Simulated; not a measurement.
# La on Ir(100): change of the work function, part 2 of 4

How does one ordered layer of La (hollow site) change the work function of Ir(100), and what dipole does each adsorbate carry?

Plane-wave DFT, PBE, built-in PAW (the session's first sound run).

So far, work function, upper face (eV): step 2 (the clean slab) 5.56.

## 3. Adsorbate added

System of this step: La/Ir(100). The cell holds 17 atoms: 16 Ir and 1 La. Its edges and angles: a = 5.431 Å, b = 5.431 Å, c = 26.852 Å, α = 90.0°, β = 90.0°, γ = 90.0°. Vacuum lies along c.

The clean slab as it ended is repeated in the plane and the adsorbate is set on one face; the cell's size fixes the coverage, and the k-mesh shrinks with it to keep the sampling density about even. Adsorbate and upper layers relax, since the dipole depends on the height.

input.yaml reads:

```yaml
crystal:
  lattice:
    - [5.4305800796, 0.0, 0.0]
    - [0.0, 5.4305800796, 0.0]
    - [0.0, 0.0, 26.8523943628]
  atoms:
    - { symbol: Ir, position: [0.25, 0.25, 0.3351656422] }
    - { symbol: Ir, position: [0.0, 0.0, 0.4066676458] }
    - { symbol: Ir, position: [0.25, 0.25, 0.4799412638] }
    - { symbol: Ir, position: [0.0, 0.0, 0.5490566327] }
    - { symbol: Ir, position: [0.25, 0.75, 0.3351656422] }
    - { symbol: Ir, position: [0.0, 0.5, 0.4066676458] }
    - { symbol: Ir, position: [0.25, 0.75, 0.4799412638] }
    - { symbol: Ir, position: [0.0, 0.5, 0.5490566327] }
    - { symbol: Ir, position: [0.75, 0.25, 0.3351656422] }
    - { symbol: Ir, position: [0.5, 0.0, 0.4066676458] }
    - { symbol: Ir, position: [0.75, 0.25, 0.4799412638] }
    - { symbol: Ir, position: [0.5, 0.0, 0.5490566327] }
    - { symbol: Ir, position: [0.75, 0.75, 0.3351656422] }
    - { symbol: Ir, position: [0.5, 0.5, 0.4066676458] }
    - { symbol: Ir, position: [0.75, 0.75, 0.4799412638] }
    - { symbol: Ir, position: [0.5, 0.5, 0.5490566327] }
    - { symbol: La, position: [0.25, 0.25, 0.6648343578] }
kpoints:
  mp_grid: { grid: [6, 6, 1] }
hamiltonian:
  xc: pbe
scf:
  occupations: { method: fermi_dirac, width: 0.1 }
  convergence: { dr2_threshold: 1.0e-08 }
efield:
  axis: 3
  dipole_correction: true
  ramp_position: 0.97
  ramp_width: 0.06
relax:
  f_tol: 0.02
  max_steps: 60
  constraints: [{ sites: [0, 1, 4, 5, 8, 9, 12, 13] }]
output:
  bader: true
  dos: { projected: true, e_range: [-8, 4] }
  write_potential: true
  write_density: true
  volumetric_format: npy
  elf: true
```

Started as:

```sh
$ dft run input.yaml --threads 4 --pin off --max-ram 6144MiB --backend cpu --events-out ev --progress --plain --runs-dir out
```

Numbers of over 12 decimals in the logs are rounded to 6 here.

Log:

```text
La: projections on atomic orbitals take those of the free atom [Kr 4d10] 4f0 5s2 5p6 5d1 6s2, of charge +0.00 (hamiltonian.pseudopotentials.projection_atoms); the dataset's partial waves leave at most 1.9e-5 of an orbital's norm unspanned inside its sphere
[...]
Crystal: 17 atoms, lattice volume = 791.909 Å³
Basis set: ecut = 420 eV, 15469 PW (Γ), exchange–correlation on 80×80×360 points (8 copies of the dense FFT grid, shifted against one another)
Bands: 170, of which v1, the nominal top of the filled ones, is band 142 counted from 1 (141 counted from 0)
Symmetry: 8 space group operations
[...]
k-points: 10 of 36
[...]
SCF iter   1: F=—  HF=-197206.320526 eV  |F-HF|=—  |Δ(HF+E_count)|=         —  Δρ=8.38e-2  dr2=3.69e2  ethr=1.77e-3  p=0.580 e·Å  D=1.33e-1 V/Å  ΔV_dip=-3.56 eV  dr2_dipole=1.44e2  V_vac-E_F(+/−)=1.86/5.42 eV  ⟨swp⟩=7.3  Hψ=6667  notcnv=0
[...]
SCF iter  19: F=-197204.863087 eV  HF=-197204.863087 eV  |F-HF|=1.57e-9  |Δ(HF+E_count)|=   6.96e-9  Δρ=3.55e-7  dr2=2.12e-9  ethr=3.53e-12  p=0.463 e·Å  D=1.06e-1 V/Å  ΔV_dip=-2.84 eV  dr2_dipole=3.17e-12  V_vac-E_F(+/−)=2.72/5.56 eV  ⟨swp⟩=9.7  Hψ=11837  notcnv=0
SCF 1 converged in 19 iterations: F = -197204.863087 eV  dr2 = 2.12e-9
[...]
relax step   1: F+E_penalty+E_count = -197204.86308732 eV  Δ(F+E_penalty+E_count) = +0.000e0 eV  max|allowed force component| = 3.300e0 eV/Å  Δτ_max = 0.0000 Å  (19 SCF iters, accepted)
[...]
SCF iter  12: F=-197205.680183 eV  HF=-197205.680183 eV  |F-HF|=1.80e-9  |Δ(HF+E_count)|=   2.80e-8  Δρ=4.81e-7  dr2=4.98e-9  ethr=3.53e-12  p=0.490 e·Å  D=1.12e-1 V/Å  ΔV_dip=-3.01 eV  dr2_dipole=1.13e-10  V_vac-E_F(+/−)=2.56/5.57 eV  ⟨swp⟩=10.3  Hψ=11619  notcnv=0
SCF 2 converged in 12 iterations: F = -197205.680183 eV  dr2 = 4.98e-9
[...]
relax step   2: F+E_penalty+E_count = -197205.68018329 eV  Δ(F+E_penalty+E_count) = -8.171e-1 eV  max|allowed force component| = 3.617e0 eV/Å  Δτ_max = 0.1950 Å  (12 SCF iters, accepted)
SCF iter   1: F=—  HF=-197206.506732 eV  |F-HF|=—  |Δ(HF+E_count)|=         —  Δρ=3.64e-3  dr2=7.67e-1  ethr=2.41e-3  p=0.490 e·Å  D=1.12e-1 V/Å  ΔV_dip=-3.01 eV  dr2_dipole=3.37e-2  V_vac-E_F(+/−)=2.58/5.59 eV  ⟨swp⟩=3.9  Hψ=3258  notcnv=0
[...]
SCF iter  12: F=-197206.463237 eV  HF=-197206.463237 eV  |F-HF|=4.37e-10  |Δ(HF+E_count)|=   1.55e-8  Δρ=4.38e-7  dr2=5.26e-9  ethr=3.53e-12  p=0.528 e·Å  D=1.21e-1 V/Å  ΔV_dip=-3.24 eV  dr2_dipole=7.15e-10  V_vac-E_F(+/−)=2.33/5.57 eV  ⟨swp⟩=8.1  Hψ=13273  notcnv=0
SCF 3 converged in 12 iterations: F = -197206.463237 eV  dr2 = 5.26e-9
relax step   3: F+E_penalty+E_count = -197206.46323681 eV  Δ(F+E_penalty+E_count) = -7.831e-1 eV  max|allowed force component| = 3.544e0 eV/Å  Δτ_max = 0.1950 Å  (12 SCF iters, accepted)
[...]
relax step   4: F+E_penalty+E_count = -197207.14038729 eV  Δ(F+E_penalty+E_count) = -6.772e-1 eV  max|allowed force component| = 2.745e0 eV/Å  Δτ_max = 0.1950 Å  (11 SCF iters, accepted)
[...]
relax step   5: F+E_penalty+E_count = -197207.54005719 eV  Δ(F+E_penalty+E_count) = -3.997e-1 eV  max|allowed force component| = 1.089e0 eV/Å  Δτ_max = 0.1950 Å  (10 SCF iters, accepted)
[...]
relax step   6: F+E_penalty+E_count = -197207.59014605 eV  Δ(F+E_penalty+E_count) = -5.009e-2 eV  max|allowed force component| = 7.812e-1 eV/Å  Δτ_max = 0.1748 Å  (9 SCF iters, accepted)
[...]
relax step   7: F+E_penalty+E_count = -197207.66954340 eV  Δ(F+E_penalty+E_count) = -7.940e-2 eV  max|allowed force component| = 1.473e-1 eV/Å  Δτ_max = 0.0355 Å  (9 SCF iters, accepted)
[...]
relax step   8: F+E_penalty+E_count = -197207.67363426 eV  Δ(F+E_penalty+E_count) = -4.091e-3 eV  max|allowed force component| = 2.049e-2 eV/Å  Δτ_max = 0.0162 Å  (8 SCF iters, accepted)
SCF iter   1: F=—  HF=-197207.674446 eV  |F-HF|=—  |Δ(HF+E_count)|=         —  Δρ=6.39e-5  dr2=1.06e-4  ethr=2.31e-7  p=0.575 e·Å  D=1.31e-1 V/Å  ΔV_dip=-3.53 eV  dr2_dipole=2.75e-5  V_vac-E_F(+/−)=2.04/5.56 eV  ⟨swp⟩=2.3  Hψ=2858  notcnv=0
[...]
SCF iter   6: F=-197207.673690 eV  HF=-197207.673690 eV  |F-HF|=9.63e-9  |Δ(HF+E_count)|=   2.55e-8  Δρ=4.11e-7  dr2=1.84e-9  ethr=3.53e-12  p=0.575 e·Å  D=1.31e-1 V/Å  ΔV_dip=-3.53 eV  dr2_dipole=6.36e-11  V_vac-E_F(+/−)=2.04/5.56 eV  ⟨swp⟩=10.3  Hψ=12236  notcnv=0
SCF 9 converged in 6 iterations: F = -197207.673690 eV  dr2 = 1.84e-9
relax step   9: F+E_penalty+E_count = -197207.67368973 eV  Δ(F+E_penalty+E_count) = -5.547e-5 eV  max|allowed force component| = 1.763e-3 eV/Å  Δτ_max = 0.0014 Å  (6 SCF iters, accepted)
NSCF: frozen V_eff on 10 k-points
[...]
SCF converged after 6 iterations
Free energy (F): -197207.673690 eV
[...]
Internal energy: -197206.981080 eV  (E = F + TS)
E sigma→0 (E₀):  -197207.327385 eV
Entropy (-TS):   -0.692610 eV (-40.742 meV/atom)
Fermi energy:    5.339496 eV
Dipole field:    D = 0.131365 V/Å  (p = 0.574901 e·Å, saw-weighted, corrected)
Work function:   Φ+ = 2.0362 eV   Φ− = 5.5636 eV
[...]
--- Forces (eV/Å), atoms counted from 1 ---
  atom   1  Ir    -0.00000000     0.00000000     0.71073125
  atom   2  Ir     0.13685033     0.13685033    -0.70870233
  atom   3  Ir    -0.00000000     0.00000000     0.00073876
  atom   4  Ir     0.00025136     0.00025136     0.00097808
  atom   5  Ir     0.00000000     0.00000000     0.70772656
  atom   6  Ir     0.13685033    -0.13685033    -0.70870233
  atom   7  Ir     0.00000000     0.00000000    -0.00129693
  atom   8  Ir     0.00025136    -0.00025136     0.00097808
  atom   9  Ir     0.00000000     0.00000000     0.70772656
  atom  10  Ir    -0.13685033     0.13685033    -0.70870233
  atom  11  Ir     0.00000000     0.00000000    -0.00129693
  atom  12  Ir    -0.00025136     0.00025136     0.00097808
  atom  13  Ir     0.00000000     0.00000000     0.70832181
  atom  14  Ir    -0.13685033    -0.13685033    -0.70870233
  atom  15  Ir    -0.00000000     0.00000000    -0.00176330
  atom  16  Ir    -0.00025136    -0.00025136     0.00097808
  atom  17  La     0.00000000     0.00000000    -0.00000768
  max |Σ_I F_I| component: 1.69e-5 eV/Å
--- Band table (eV; the first three rows and the last of 10) ---
  k-point 0: bands = [... 138 lower, 5.5834, 5.8132, 6.0032, 6.0751, 6.0794, 6.0796, 6.0796, 6.1336, ... 24 higher]
  k-point 1: bands = [... 138 lower, 5.5845, 5.6053, 5.6980, 5.6989, 5.7952, 5.8550, 5.8832, 5.9468, ... 24 higher]
  k-point 2: bands = [... 138 lower, 5.1319, 5.3088, 5.3610, 5.5262, 5.5665, 5.6468, 5.6721, 6.0126, ... 24 higher]
  k-point 9: bands = [... 138 lower, 4.1261, 4.2037, 4.7170, 4.7170, 4.7804, 4.9390, 4.9896, 4.9945, ... 24 higher]
--- Relaxed structure (9 steps of the walk, 9 accepted, 0 SCFs on fresh bases) ---
  F+E_penalty+E_count = -197207.67368973 eV   max|allowed force component| = 1.763e-3 eV/Å
  atoms:
    - { symbol: Ir, position: [0.250000, 0.250000, 0.3351656422] }
    - { symbol: Ir, position: [0.0, 0.0, 0.406668] }
    - { symbol: Ir, position: [0.250000, 0.250000, 0.482037] }
    - { symbol: Ir, position: [-0.0029194, -0.0029194, 0.550644] }
    - { symbol: Ir, position: [0.250000, 0.75, 0.3351656422] }
    - { symbol: Ir, position: [0.0, 0.500000, 0.406668] }
    - { symbol: Ir, position: [0.250000, 0.75, 0.480385] }
    - { symbol: Ir, position: [-0.0029194, 0.502919, 0.550644] }
    - { symbol: Ir, position: [0.75, 0.250000, 0.3351656422] }
    - { symbol: Ir, position: [0.500000, 0.0, 0.406668] }
    - { symbol: Ir, position: [0.75, 0.250000, 0.480385] }
    - { symbol: Ir, position: [0.502919, -0.0029194, 0.550644] }
    - { symbol: Ir, position: [0.75, 0.75, 0.3351656422] }
    - { symbol: Ir, position: [0.500000, 0.500000, 0.406668] }
    - { symbol: Ir, position: [0.75, 0.75, 0.477219] }
    - { symbol: Ir, position: [0.502919, 0.502919, 0.550644] }
    - { symbol: La, position: [0.250000, 0.250000, 0.629213] }
--- Bader charges: 17 sites ---
  site symbol  charge [e]  shift [e]
     0     Ir     -0.0655     0.0000
     1     Ir      0.0564     0.0000
     2     Ir      0.0468     0.0000
     3     Ir     -0.3237     0.0000
     4     Ir     -0.0555     0.0000
     5     Ir      0.0564     0.0000
     6     Ir      0.0301     0.0000
     7     Ir     -0.3237     0.0000
     8     Ir     -0.0555     0.0000
     9     Ir      0.0564     0.0000
    10     Ir      0.0302     0.0000
    11     Ir     -0.3237     0.0000
    12     Ir     -0.0551     0.0000
    13     Ir      0.0564     0.0000
    14     Ir      0.0146     0.0000
    15     Ir     -0.3237     0.0000
    16     La      1.1792     0.0000
  estimated error of the sums over rays = 5.2e-4 e
```

The job ended after 16 min (4 threads of Arm Neoverse N1, shared host; peak memory 3.4 GiB; 55 min of CPU time).

The steps of the relaxation:

```
step  energy less that of the first step (eV)  largest force component (eV/Å)
   1                                   0.0000                          3.2999
   2                                  -0.8171                          3.6166
   3                                  -1.6001                          3.5440
   4                                  -2.2773                          2.7449
   5                                  -2.6770                          1.0892
   6                                  -2.7271                          0.7812
   7                                  -2.8065                          0.1473
   8                                  -2.8105                          0.0205
   9                                  -2.8106                          0.0018
```

Forces are held to the 8 operations that the run works with; a distortion that breaks them can't arise in this run.

The atoms that moved most (Å):

| atom | dx | dy | dz | length |
| --- | --- | --- | --- | --- |
| La17 | 0.000 | 0.000 | -0.957 | 0.957 |
| Ir15 | 0.000 | 0.000 | -0.073 | 0.073 |
| Ir3 | 0.000 | 0.000 | 0.056 | 0.056 |
| Ir16 | 0.016 | 0.016 | 0.043 | 0.048 |
| Ir12 | 0.016 | -0.016 | 0.043 | 0.048 |
| Ir8 | -0.016 | 0.016 | 0.043 | 0.048 |
| Ir4 | -0.016 | -0.016 | 0.043 | 0.048 |
| Ir11 | 0.000 | 0.000 | 0.012 | 0.012 |

This step gave:

```yaml
energy_at_zero_smearing: -197207.3274 eV
work_function_upper_face: 2.036 eV
work_function_lower_face: 5.564 eV
dipole_along_the_normal: 0.5749 e·Å
step_between_the_vacuum_levels: -3.527 eV
```

Running mean over 1.92 Å of the planar mean; the ramp of the sawtooth is left out. Table of electron's electrostatic potential energy less the Fermi level by z:

| z (Å) | electron's electrostatic potential energy less the Fermi level (eV) |
| --- | --- |
| 4 | 5.56 |
| 5 | 5.56 |
| 6 | 5.51 |
| 7 | 4.74 |
| 8 | -3.50 |
| 9 | -12.3 |
| 10 | -13.1 |
| 11 | -13.3 |
| 12 | -12.9 |
| 13 | -13.4 |
| 14 | -13.5 |
| 15 | -12.0 |
| 16 | -4.28 |
| 17 | -1.80 |
| 18 | -0.225 |
| 19 | 1.61 |
| 20 | 1.95 |
| 21 | 2.02 |
| 22 | 2.03 |
| 23 | 2.04 |

The density of states has structure finer than the step of the table below, so its rows give means over 0.25 eV, whole bins alone (the curve runs from -8 to 1.98 eV). Peaks (eV: height): -5.350: 49.9, -5.020: 37.9, -3.340: 49.1, -3.250: 36.4, -3.040: 39.4, -2.020: 50.1, 0.840: 38.1.

The density of states by energy, zero at the Fermi level; means over each step:

energy (eV), density of states (states/eV a cell) and a bar:
```
    -7.75        2.8 
    -7.50        5.1 ##
    -7.25        9.8 #######
    -7.00       10.1 #######
    -6.75       12.3 ##########
    -6.50       17.1 ###############
    -6.25       17.8 ###############
    -6.00       21.9 ###################
    -5.75       18.3 ################
    -5.50       13.8 ###########
    -5.25       17.9 ###############
    -5.00       14.9 ############
    -4.75       15.7 #############
    -4.50       16.1 ##############
    -4.25       19.7 #################
    -4.00       17.0 ##############
    -3.75       16.7 ##############
    -3.50       22.2 ####################
    -3.25       32.2 ##############################
    -3.00       26.5 ########################
    -2.75       17.2 ###############
    -2.50       14.7 ############
    -2.25       21.7 ###################
    -2.00       30.5 ############################
    -1.75       22.0 ####################
    -1.50       20.2 ##################
    -1.25       22.6 ####################
    -1.00       21.3 ###################
    -0.75       21.8 ###################
    -0.50       21.3 ###################
    -0.25       22.8 ####################
     0.00       20.7 ##################
     0.25       20.2 ##################
     0.50       16.5 ##############
     0.75       24.9 #######################
     1.00       24.0 ######################
     1.25       12.5 ##########
     1.50       14.4 ############
     1.75       15.6 #############
```

Projected DOS per atom over height of the atomic layer and energy from the Fermi level. Layers: Ir4 Ir4 Ir4 Ir4 La from below.

Values in states/eV, 22 rows by 5 columns, each cell a mean:
```
0.4 0.3 0.3 0.4 9.5
0.6 0.7 0.7 0.6 2.2
1.3 1.6 1.6 1.0 1.3
1.2 1.0 1.0 0.9 0.8
1.7 1.2 0.9 1.1 0.8
1.7 1.1 0.9 1.2 1.0
1.7 0.8 1.1 1.3 1.1
1.3 1.0 1.0 1.6 1.2
2.3 1.1 1.1 1.7 1.0
1.5 0.8 0.7 1.7 0.6
1.3 0.7 0.8 1.7 0.5
1.8 1.9 1.9 1.7 0.3
1.0 1.0 1.2 1.2 0.2
1.1 1.3 1.2 1.0 0.1
1.0 1.1 1.0 1.0 0.1
0.9 1.0 0.8 0.9 0.1
0.8 1.2 1.1 0.9 0.1
0.9 1.6 1.5 0.9 0.1
0.5 1.4 1.6 0.7 0.1
0.3 1.0 1.1 0.4 0.1
0.2 0.7 0.7 0.3 0.1
0.1 0.3 0.3 0.1 0.0
```
Columns: height of the atomic layer (Å) from 9 to 16.9 (not evenly spaced); rows upwards: energy from the Fermi level (eV) from -7.96 to 1.95.

Electrostatic potential energy in the ca plane at fractional y = 0.250, with atoms of Ir and La within 0.2 Å of it. With pseudopotentials it is smooth inside the atoms' cores, unlike the true potential.

Ten even steps from '0' (-62 eV) to '9' (9 eV), each cell a mean:
```
99888999999998889999999999999999999999999999
97433689999974347999999999999999999999999999
85100389999840004899999999999999999999999999
84000279999830003899999999999999999999999999
96201489999852015899999999999999999999999999
98756899999986568999999999999999999999999999
99989999999999899999999999999999999999999999
99888999999998889999999877789999999999999999
97433689999974337999998643368999999999999999
85100389999840003899997435337899999999999999
84000279999840003899997347437899999999999999
96201489999862015899998533347999999999999999
98756899999987568999999765578999999999999999
99989999999999899999999988889999999999999999
```
Columns run along c (16.0 Å, from fractional 0.29 to 0.89 of the cell; values clipped at the 3rd and 97th percentile), rows up along a (5.4 Å). Atoms in or near the plane, at fractional coordinates: Ir at (0.34, 0.25), Ir at (0.48, 0.25), Ir at (0.34, 0.75), Ir at (0.48, 0.75), La at (0.63, 0.25).

ELF in the ca plane at fractional y = 0.250, with atoms of Ir and La within 0.2 Å of it. It is the smooth field of the valence electrons, not physical close to the nuclei.

Ten even steps from '0' (0.00) to '9' (0.84), each cell a mean:
```
33433233333333333333444210000000000000000000
23566433233335653333333210000000000000000000
35767632222367676322222211000000000000000000
36756742112367476322221111000000000000000000
34777533223347774332222210000000000000000000
33444333333333433333444210000000000000000000
34443333443333333333454211211111110000000000
33433233333333333333443357874211111000000000
23566433333335653333333799997311111000000000
35767632222357676322214862598411111100000000
36756742112367477322114840298421111100000000
34777533222347775332223886898411111100000000
23444333333333443333443589996211111000000000
34443333443333333333453224542111110000000000
```
Columns run along c (16.0 Å, from fractional 0.29 to 0.89 of the cell), rows up along a (5.4 Å). Atoms in or near the plane, at fractional coordinates: Ir at (0.34, 0.25), Ir at (0.48, 0.25), Ir at (0.34, 0.75), Ir at (0.48, 0.75), La at (0.63, 0.25).

Valence density in the ca plane at fractional y = 0.250, with atoms of Ir and La within 0.2 Å of it. It is the smooth field of the valence electrons, not physical close to the nuclei.

Ten steps, logarithmic in the rise over the least value, from '0' (0.0 e/Å³) to '9' (8.9 e/Å³), each cell a mean:
```
13444333333334443333332111000000000000000000
24677533333357875333221100000000000000000000
36999743222479997422211100000000000000000000
37999853222479997422211000000000000000000000
35898643222468986332221100000000000000000000
23565433333345654333322110000000000000000000
12333333333333433333332211110000000000000000
13444333333334443333333344431000000000000000
24677533333357875333333456653100000000000000
36999743222469997432224566664200000000000000
37999853222479998432224666664200000000000000
25898643222368986432223566653100000000000000
23565433333345654333333455542100000000000000
12333333333333433333332223221000000000000000
```
Columns run along c (16.0 Å, from fractional 0.29 to 0.89 of the cell), rows up along a (5.4 Å). Atoms in or near the plane, at fractional coordinates: Ir at (0.34, 0.25), Ir at (0.48, 0.25), Ir at (0.34, 0.75), Ir at (0.48, 0.75), La at (0.63, 0.25).

The relaxation took 9 steps and lowered the energy by 2.8 eV; the largest force on the free atoms ends at 0.0018 eV/Å.

By hand: a sheet of dipoles makes a step −p/(ε₀A) in the electron's potential. With e/ε₀ = 180.95 V·Å, p = 0.5749 e·Å and A = 29.49 Å², that is −180.95 × (0.5749) / 29.49 = -3.527 eV, and the two vacuum levels of the run differ by -3.527 eV.

The covered face has 2.04 eV, -3.53 eV against the clean one; the bare back face has moved by -0.01 eV, a measure of how thin the slab is.

## 4. Work function against coverage

This step: plane-wave DFT, PBE, built-in PAW; work function against coverage.

The runs are now put side by side.

This step gave:

```
work function of the clean face     : 5.562 eV
largest change of the work function : -3.526 eV
```

The work function of the covered face by coverage:

```csv
coverage (adsorbates/nm²),work function of the covered face (eV)
0.00,5.56
3.39,2.04
```

The dipole per adsorbate comes from the change of the cell's dipole. Coverage, by row:

```csv
coverage (1/nm²),coverage (ML),work function (eV),change (eV),"dipole per adsorbate, positive end outwards (debye)",mean height of the added atoms over the highest substrate atom (Å)
3.391,0.25,2.036,-3.526,2.753,2.11
```

[end of part 2 of 4]

[Logs are printed without paths, hosts, clocks, repeated set-up lines and the standing remarks that a program may print on its own settings, such as how far it seeks lower states.]

[Hosts, paths, dates, database ids (printed as entryN), source tags and the programs' standing remarks are cut or masked in the printed files.]

[Maps of the electrostatic potential energy from the program leave out the sawtooth potential of an applied field or a dipole correction, so their vacuum need not be flat; planar profiles and work functions include it.]

[The density of states shown here was stored with 400 of the rows of the run's finer table, so its peaks can read low, often by over a quarter, or be missed, and its means over a window can be off by a tenth or more.]
